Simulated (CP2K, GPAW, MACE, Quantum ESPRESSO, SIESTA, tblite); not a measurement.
# Which site? Ge in place of Si in Σ13 (510)[001] symmetric tilt boundary in Si with 11 % As, 2 of 8 solute atoms at the boundaries (76 atoms), by several methods

At which of several sites of Σ13 (510)[001] symmetric tilt boundary in Si with 11 % As, 2 of 8 solute atoms at the boundaries (76 atoms) does Ge in place of Si cost least, and do cheaper methods find the same site as plane waves?

The results are calculated values.

### 1. The cell

The cell holds 76 atoms (68 Si and 8 As), with edges of 5.48, 13.97 and 20.95 Å. Recipe: Two grains of Si, mirror images, two boundaries a cell, the joint chosen and relaxed with the MACE-MP-0b2 potential; the cell scaled by Vegard's rule for 8 As among 76 atoms, 2 of them put at random on the 25 sites nearest the other grain and the rest on the 25 sites farthest from it; atoms relaxed with that potential at fixed cell. Lattice constants are starting values near those of PBE. Then the atoms were relaxed with MACE MP-0b3 medium in the fixed cell. Regions: lower grain, 40 atoms; upper grain, 36 atoms.

### 2. The reference input

Quantum ESPRESSO 7.5: Kohn-Sham DFT, PBE, SSSP efficiency 1.3.0 pseudopotentials, plane waves. Its input, pw.in, for the unchanged cell:

```
&control
  calculation = 'scf'
  pseudo_dir = './pseudo'
  outdir = './tmp'
  disk_io = 'none'
  tprnfor = .true.
  tstress = .true.
/
&system
  ibrav = 0
  nat = 76
  ntyp = 2
  ecutwfc = 45
  ecutrho = 360
  nosym = .true.
  occupations = 'smearing'
  smearing = 'fd'
  degauss = 0.003675
/
&electrons
  conv_thr = 3.8e-07
  electron_maxstep = 100
  mixing_beta = 0.2
  mixing_mode = 'local-TF'
  diagonalization = 'david'
/
ATOMIC_SPECIES
Si 28.085 Si.upf
As 74.922 As.upf
CELL_PARAMETERS angstrom
5.48048 0.00000 0.00000
0.00000 13.97255 0.00000
0.00000 0.00000 20.94568
ATOMIC_POSITIONS crystal
Si 0.85578 0.35641 0.97198
Si 0.70485 0.09035 0.02813
Si 0.53707 0.58104 0.02161
Si 0.36772 0.86623 0.98145
[... 70 atom lines left out ...]
Si 0.52803 0.33037 0.52262
Si 0.71926 0.83102 0.51671
K_POINTS gamma
```

```console
$ OMP_NUM_THREADS=1 mpirun -np 4 pw.x -in pw.in > output.txt
```

Wall time 2.3 min (4 MPI ranks of Arm Neoverse V1, shared host); peak memory 4.6 GiB.

It converged with an r.m.s. force component of 0.26 eV/Å and a pressure of -1.5 GPa.

### 3. The levels

The levels share the cells and solve them as single points, though not every level runs every cell. CPU time is summed over a level's finished runs, on a host shared with the other runs, so it is rough; the force column is the median over cells of the r.m.s. difference of force components from the reference.

```
                   level                       basis or training data  k-points  runs finished  CPU time  peak memory (GiB)  force difference (meV/Å)
                 QE, PBE      plane waves, SSSP efficiency, 45/360 Ry         Γ         6 of 6    65 min                4.6                 reference
   CP2K double zeta, PBE         DZVP-UZH, GTH-PBE potentials, 350 Ry         Γ         5 of 5         -                  -                        43
           GPAW dzp, PBE                  dzp orbitals, PAW, h 0.18 Å         Γ         5 of 5         -                  -                        35
         SIESTA DZP, PBE     DZP orbitals, shift 0.01 Ry, mesh 300 Ry         Γ         5 of 5         -                  -                        85
   CP2K double zeta, LDA  DZVP-MOLOPT-SR, GTH-PADE potentials, 350 Ry         Γ         5 of 5         -                  -                        47
  CP2K double zeta, RPBE         DZVP-UZH, GTH-PBE potentials, 350 Ry         Γ         5 of 5         -                  -                        53
CP2K double zeta, r2SCAN        DZVP-UZH, GTH-SCAN potentials, 600 Ry         Γ         5 of 5         -                  -                        95
      MACE MP-0b3 medium           trained on PBE(+U) plane-wave data         -         6 of 6         -                  -                       266
       MACE MPA-0 medium           trained on PBE(+U) plane-wave data         -         6 of 6         -                  -                       230
```

Runs without a converged result: tblite GFN1-xTB, 5 single points (not converged). A level enters a table below only where it finished every cell that the table needs.

The reference's own r.m.s. force component runs from 265 to 268 meV/Å over these cells. MACE MP-0b3 medium relaxed the atoms, so in the cells that it relaxed its own forces are small, and its entry isn't an independent test there.

### 4. The sites

Each changed cell was relaxed with MACE MP-0b3 medium before the single points. Neighbours are the site's nearest atoms before the change.

```tsv
site	nearest atoms	their mean distance (Å)	atoms within 6 Å	region	largest move on relaxing (Å)	longest force left in the reference (eV/Å)
Si29	Si3As	2.40	42	lower grain	0.14	0.99
Si46	Si4	2.46	39	upper grain	0.11	0.96
Si40	Si3	2.33	43	lower grain	0.14	0.95
Si66	Si4	2.39	37	upper grain	0.08	0.97
Si24	Si4	2.36	40	lower grain	0.06	0.97
```

### 5. Site energies

All changed cells hold the same atoms, so within one level their energies compare with no chemical potential. Energies in eV, less that of Si29, the reference's cheapest site; the last column is the largest deviation from the reference once each row's mean is taken off.

```tsv
level	Si29	Si46	Si40	Si66	Si24	cheapest	largest deviation
QE, PBE	0.00	0.04	0.07	0.16	0.19	Si29	-
CP2K double zeta, PBE	0.00	0.03	0.05	0.18	0.22	Si29	0.03
GPAW dzp, PBE	0.00	0.04	0.07	0.17	0.20	Si29	0.01
SIESTA DZP, PBE	0.00	0.03	0.00	0.15	0.17	Si29	0.04
CP2K double zeta, LDA	0.00	0.06	0.08	0.16	0.17	Si29	0.02
CP2K double zeta, RPBE	0.00	0.03	0.06	0.18	0.22	Si29	0.03
CP2K double zeta, r2SCAN	0.00	0.05	0.08	0.17	0.17	Si29	0.01
MACE MP-0b3 medium	0.00	-0.22	-0.14	-0.01	0.02	Si46	0.16
MACE MPA-0 medium	0.00	0.00	0.03	0.07	0.09	Si29	0.05
```

### 6. Outcome

In the reference the cheapest site is Si29 (Si3As, lower grain) and the dearest Si24 (Si4, lower grain), 0.19 eV higher. 7 of the 8 other levels pick the same cheapest site; MACE MP-0b3 medium picks Si46. The two cheapest sites lie only 0.041 eV apart in the reference, so their order is fragile.

GPAW dzp, PBE follows the reference most closely (0.01 eV at worst) and MACE MP-0b3 medium least (0.16 eV). The other programs at PBE deviate by 0.04 eV at most, the learned potentials by 0.05 to 0.16 eV.

Caveats: The geometries are those of MACE MP-0b3 medium; forces of up to 0.99 eV/Å remain in the reference, so relaxing in DFT would lower the energies, by amounts that can differ from site to site and can change the order. For MACE MP-0b3 medium alone these are relaxed energies. Defects interact with their periodic images. Only 5 of the 68 Si sites are compared. Learned potentials don't solve for electrons, so the charge or spin state of a defect can't be set in them. The cell is under 6 Å thick along one periodic direction, so every atom has periodic images of itself close by, which move with it. The reference samples only Γ, in a cell whose shortest periodic width is 5 Å. The reference isn't exact: its cutoffs and mesh weren't converged further here. SIESTA's automatically made basis is far from complete, and its potentials were converted by us (checked for H, C, O, Si, Ge and Ca alone). The learned potentials mimic data converged in k, so the sampling error of the reference's coarse mesh counts against them here, while programs on the same mesh share it. Spin–orbit coupling is left out. Where levels are smeared, the DFT runs use Fermi–Dirac occupations at 580 K (0.05 eV), and energies are free energies.

[Logs are printed without paths, hosts, clocks, repeated set-up lines and the standing remarks that a program may print on its own settings, such as how far it seeks lower states.]

[Hosts, paths, dates, database ids (printed as entryN), source tags and the programs' standing remarks are cut or masked in the printed files.]
